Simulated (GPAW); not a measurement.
## How the smearing moves the magnetism of Cu/1 ML Cr on Cu(001), 2 substrate layers

Two starts of Cu/1 ML Cr on Cu(001), 2 substrate layers are run at each rung of the smearing. Which rung is enough?

Main program and level: GPAW 26.7.0; PBE; plane waves with GPAW's PAW setups, scalar-relativistic.

Report form: the programs' logs are mostly left out.

## (1) The structure

The cell holds 4 atoms: 3 Cu and 1 Cr. Its edges and angles: a = 2.556 Å, b = 2.556 Å, c = 19.428 Å, α = 90.0°, β = 90.0°, γ = 90.0°. pseudomorphic film on the substrate's lattice, hard-sphere layer spacings, unrelaxed, 14 A of vacuum. Vacuum lies along c.

## (2) Rung 1 (width 0.4 eV), start ferro +

A wide smearing converges easily but acts like a high temperature on the moments; each rung narrows it.

Input file order1.py:

```python
import json
import numpy as np
from ase import Atoms
from ase.parallel import paropen, parprint
from gpaw import GPAW

atoms = Atoms(['Cu', 'Cu', 'Cr', 'Cu'],
    cell=[[2.556191, 0.0, 0.0],
         [0.0, 2.556191, 0.0],
         [0.0, 0.0, 19.427885]],
    scaled_positions=[[0.0, 0.0, 0.360307],
         [0.5, 0.5, 0.453343],
         [0.0, 0.0, 0.546518],
         [0.5, 0.5, 0.639693]],
    pbc=True,
    magmoms=[0.0, 0.0, 2.5, 0.0])
atoms.calc = GPAW(mode={'name': 'pw', 'ecut': 550},
    xc='PBE',
    kpts={'size': (10, 10, 1), 'gamma': True},
    occupations={'name': 'fermi-dirac', 'width': 0.4},
    convergence={'density': 1e-05, 'energy': 1e-05},
    maxiter=200,
    symmetry={'tolerance': 1e-4},
    txt='order1.txt')
e = atoms.get_potential_energy(force_consistent=True)
res = {'free_energy': e, 'energy_sigma0': atoms.get_potential_energy(), 'fermi_energy': atoms.calc.get_fermi_level()}
res['moments'] = atoms.get_magnetic_moments().tolist()
res['total'] = atoms.get_magnetic_moment()
parprint('site moments (muB):', np.round(res['moments'], 3))
parprint(f"total moment: {res['total']:.3f} muB")
parprint(f'free energy: {e:.6f} eV')
atoms.calc.write('order1.gpw')
with paropen('results.json', 'w') as f:
    json.dump(res, f)
```

Launch:

```
> OMP_NUM_THREADS=1 mpirun -n 4 gpaw python order1.py > order1.log
```

Run time: 39 s. Hardware: 4 MPI ranks of Intel Xeon 6975P-C (Granite Rapids), shared host; peak memory 0.94 GiB.

Spin moment in the augmentation sphere by atom:

| atom | spin moment in the augmentation sphere (μB) |
| --- | --- |
| Cu1 | 0.0000 |
| Cu2 | 0.0000 |
| Cr3 | 0.0001 |
| Cu4 | 0.0000 |

This step gave:

```
final state : non-magnetic
```

After 40 cycles the seed has died away: no moment is left.

## (3) Rung 1 (width 0.4 eV), start antiferro q=(1/2,1/2,0) +-

The second start gives the energy difference between the two end states, the quantity that is followed up the ladder. Its q is in fractions of the reciprocal vectors of the first run's cell.

Input file order2.py:

```python
import json
import numpy as np
from ase import Atoms
from ase.parallel import paropen, parprint
from gpaw import GPAW

atoms = Atoms(['Cu', 'Cu', 'Cu', 'Cu', 'Cr', 'Cr', 'Cu', 'Cu'],
    cell=[[5.112382, 0.0, 0.0],
         [2.556191, 2.556191, 0.0],
         [0.0, 0.0, 19.427885]],
    scaled_positions=[[0.0, 0.0, 0.360307],
         [0.5, 0.0, 0.360307],
         [0.0, 0.5, 0.453343],
         [0.5, 0.5, 0.453343],
         [0.0, 0.0, 0.546518],
         [0.5, 0.0, 0.546518],
         [0.0, 0.5, 0.639693],
         [0.5, 0.5, 0.639693]],
    pbc=True,
    magmoms=[0.0, 0.0, 0.0, 0.0, 2.5, -2.5, 0.0, 0.0])
atoms.calc = GPAW(mode={'name': 'pw', 'ecut': 550},
    xc='PBE',
    kpts={'size': (5, 10, 1), 'gamma': True},
    occupations={'name': 'fermi-dirac', 'width': 0.4},
    convergence={'density': 1e-05, 'energy': 1e-05},
    maxiter=200,
    symmetry={'tolerance': 1e-4},
    txt='order2.txt')
e = atoms.get_potential_energy(force_consistent=True)
res = {'free_energy': e, 'energy_sigma0': atoms.get_potential_energy(), 'fermi_energy': atoms.calc.get_fermi_level()}
res['moments'] = atoms.get_magnetic_moments().tolist()
res['total'] = atoms.get_magnetic_moment()
parprint('site moments (muB):', np.round(res['moments'], 3))
parprint(f"total moment: {res['total']:.3f} muB")
parprint(f'free energy: {e:.6f} eV')
atoms.calc.write('order2.gpw')
with paropen('results.json', 'w') as f:
    json.dump(res, f)
```

Launch:

```
> OMP_NUM_THREADS=1 mpirun -n 4 gpaw python order2.py > order2.log
```

Wall time 2.2 min (4 MPI ranks); peak memory 1.8 GiB; 9 min of CPU time.

Spin moment in the augmentation sphere by atom:

| atom | spin moment in the augmentation sphere (μB) |
| --- | --- |
| Cu1 | -0.01 |
| Cu2 | 0.01 |
| Cu3 | 0.00 |
| Cu4 | 0.00 |
| Cr5 | 1.90 |
| Cr6 | -1.90 |
| Cu7 | 0.00 |
| Cu8 | 0.00 |

This step gave:

* magnetization: 0 μB
* final state: antiferromagnetic

This start lies -63.5 meV a seeded atom from the first; its largest moment is 1.90 μB.

## (4) Rung 2 (width 0.2 eV), start ferro +

order1.py is the script of step 2 with these lines changed:

```diff
@@ -19,3 +19,3 @@
     kpts={'size': (10, 10, 1), 'gamma': True},
-    occupations={'name': 'fermi-dirac', 'width': 0.4},
+    occupations={'name': 'fermi-dirac', 'width': 0.2},
     convergence={'density': 1e-05, 'energy': 1e-05},
```

Launch:

```
> OMP_NUM_THREADS=1 mpirun -n 4 gpaw python order1.py > order1.log
```

Elapsed: 33 s, on 4 MPI ranks; peak memory 0.93 GiB.

Read from the output:

```yaml
final_state: non-magnetic
```

After 33 cycles the seed has died away: no moment is left.

## (5) Rung 2 (width 0.2 eV), start antiferro q=(1/2,1/2,0) +-

order2.py is the script of step 3 with these lines changed:

```diff
@@ -23,3 +23,3 @@
     kpts={'size': (5, 10, 1), 'gamma': True},
-    occupations={'name': 'fermi-dirac', 'width': 0.4},
+    occupations={'name': 'fermi-dirac', 'width': 0.2},
     convergence={'density': 1e-05, 'energy': 1e-05},
```

Launch:

```
> OMP_NUM_THREADS=1 mpirun -n 4 gpaw python order2.py > order2.log
```

The job ended after 2.1 min (4 MPI ranks; peak memory 1.9 GiB).

This step gave:

| Quantity | Value |
| --- | --- |
| magnetization | 0 μB |
| final state | antiferromagnetic |
| largest moment | 2.449 μB |

This start lies -236.6 meV a seeded atom from the first, a change of -173.0 meV since rung 1; its largest moment is 2.45 μB.

## (6) Rung 3 (width 0.1 eV), start ferro +

order1.py is the script of step 4 with these lines changed:

```diff
@@ -19,3 +19,3 @@
     kpts={'size': (10, 10, 1), 'gamma': True},
-    occupations={'name': 'fermi-dirac', 'width': 0.2},
+    occupations={'name': 'fermi-dirac', 'width': 0.1},
     convergence={'density': 1e-05, 'energy': 1e-05},
```

Launch:

```
> OMP_NUM_THREADS=1 mpirun -n 4 gpaw python order1.py > order1.log
```

The job ended after 34 s (4 MPI ranks; peak memory 0.93 GiB; 2.3 min of CPU time).

Read from the output:

| Property | Result |
| --- | --- |
| final state | non-magnetic |

After 35 cycles the seed has died away: no moment is left.

## (7) Rung 3 (width 0.1 eV), start antiferro q=(1/2,1/2,0) +-

order2.py is the script of step 5 with these lines changed:

```diff
@@ -23,3 +23,3 @@
     kpts={'size': (5, 10, 1), 'gamma': True},
-    occupations={'name': 'fermi-dirac', 'width': 0.2},
+    occupations={'name': 'fermi-dirac', 'width': 0.1},
     convergence={'density': 1e-05, 'energy': 1e-05},
```

Launch:

```
> OMP_NUM_THREADS=1 mpirun -n 4 gpaw python order2.py > order2.log
```

Run time: 2 min. Hardware: 4 MPI ranks; peak memory 1.9 GiB.

This step gave:

- magnetization: 0 μB
- final state: antiferromagnetic
- largest moment: 2.534 μB

This start lies -297.0 meV a seeded atom from the first, a change of -60.4 meV since rung 2; its largest moment is 2.53 μB.

## (8) Rung 4 (width 0.05 eV), start ferro +

order1.py is the script of step 6 with these lines changed:

```diff
@@ -19,3 +19,3 @@
     kpts={'size': (10, 10, 1), 'gamma': True},
-    occupations={'name': 'fermi-dirac', 'width': 0.1},
+    occupations={'name': 'fermi-dirac', 'width': 0.05},
     convergence={'density': 1e-05, 'energy': 1e-05},
```

Launch:

```
> OMP_NUM_THREADS=1 mpirun -n 4 gpaw python order1.py > order1.log
```

Run time: 33 s. Hardware: 4 MPI ranks; peak memory 0.93 GiB.

This step gave:

| Property | Result |
| --- | --- |
| final state | non-magnetic |

After 33 cycles the seed has died away: no moment is left.

## (9) Rung 4 (width 0.05 eV), start antiferro q=(1/2,1/2,0) +-

order2.py is the script of step 7 with these lines changed:

```diff
@@ -23,3 +23,3 @@
     kpts={'size': (5, 10, 1), 'gamma': True},
-    occupations={'name': 'fermi-dirac', 'width': 0.1},
+    occupations={'name': 'fermi-dirac', 'width': 0.05},
     convergence={'density': 1e-05, 'energy': 1e-05},
```

Launch:

```
> OMP_NUM_THREADS=1 mpirun -n 4 gpaw python order2.py > order2.log
```

Run time: 2.1 min. Hardware: 4 MPI ranks; peak memory 1.9 GiB.

Read from the output:

```
magnetization  : 0 μB
final state    : antiferromagnetic
largest moment : 2.556 μB
```

This start lies -307.1 meV a seeded atom from the first, a change of -10.0 meV since rung 3; its largest moment is 2.56 μB.

## (10) Rung 5 (width 0.02 eV), start ferro +

order1.py is the script of step 8 with these lines changed:

```diff
@@ -19,3 +19,3 @@
     kpts={'size': (10, 10, 1), 'gamma': True},
-    occupations={'name': 'fermi-dirac', 'width': 0.05},
+    occupations={'name': 'fermi-dirac', 'width': 0.02},
     convergence={'density': 1e-05, 'energy': 1e-05},
```

Launch:

```
> OMP_NUM_THREADS=1 mpirun -n 4 gpaw python order1.py > order1.log
```

The job ended after 55 s (4 MPI ranks; peak memory 0.94 GiB).

Read from the output:

| Property | Result |
| --- | --- |
| final state | non-magnetic |

After 58 cycles the seed has died away: no moment is left.

## (11) Rung 5 (width 0.02 eV), start antiferro q=(1/2,1/2,0) +-

order2.py is the script of step 9 with these lines changed:

```diff
@@ -23,3 +23,3 @@
     kpts={'size': (5, 10, 1), 'gamma': True},
-    occupations={'name': 'fermi-dirac', 'width': 0.05},
+    occupations={'name': 'fermi-dirac', 'width': 0.02},
     convergence={'density': 1e-05, 'energy': 1e-05},
```

Launch:

```
> OMP_NUM_THREADS=1 mpirun -n 4 gpaw python order2.py > order2.log
```

The job ended after 2.3 min (4 MPI ranks; peak memory 1.9 GiB).

Read from the output:

- magnetization: 0 μB
- final state: antiferromagnetic
- largest moment: 2.570 μB

This start lies -307.3 meV a seeded atom from the first, a change of -0.3 meV since rung 4; its largest moment is 2.57 μB.

## (12) Side by side

Ladder, by row:

| rung | smearing (eV) | state from the first start | state from the second start | second less first (meV a seeded atom) | moment, first (μB) | moment, second (μB) | CPU time (s) |
| --- | --- | --- | --- | --- | --- | --- | --- |
| 1 | 0.4 | non-magnetic | antiferromagnetic | -63.54 | 5.13e-5 | 1.899 | 692.2 |
| 2 | 0.2 | non-magnetic | antiferromagnetic | -236.6 | 0 | 2.449 | 625.9 |
| 3 | 0.1 | non-magnetic | antiferromagnetic | -297 | 0 | 2.534 | 614.2 |
| 4 | 0.05 | non-magnetic | antiferromagnetic | -307.1 | 0 | 2.556 | 632.6 |
| 5 | 0.02 | non-magnetic | antiferromagnetic | -307.3 | 5.76e-5 | 2.57 | 762.5 |

## (13) What came out

| Item | Value |
| --- | --- |
| range of the moment in the table, second start | 1.90 to 2.57 μB |
| range of CPU time | 10 min to 13 min |
| range of the energy difference | -307 to -63.5 meV a seeded atom |
| first rung from which all stay within 15 meV of the last | 3 |

In words: From rung 3 on the result stays within 10 meV of the last rung, inside the margin of 15 meV set for it, at 81 % of the last rung's cost. The second start ends lower on every rung of the table; whether functional and cell give the true order is another question. The mesh stays the same, and a narrow smearing needs a finer one, so the last rung is no sure reference.

[Logs and program files are shortened in this print: banners, set-up blocks, solver, clock and traceback lines can be left out without a mark of their own.]

[Logs are printed without paths, hosts, clocks, repeated set-up lines and the standing remarks that a program may print on its own settings, such as how far it seeks lower states.]

[Hosts, paths, dates, database ids (printed as entryN), source tags and the programs' standing remarks are cut or masked in the printed files.]

[Where a cell is said to come from a database of computed structures, the database is the Materials Project.]
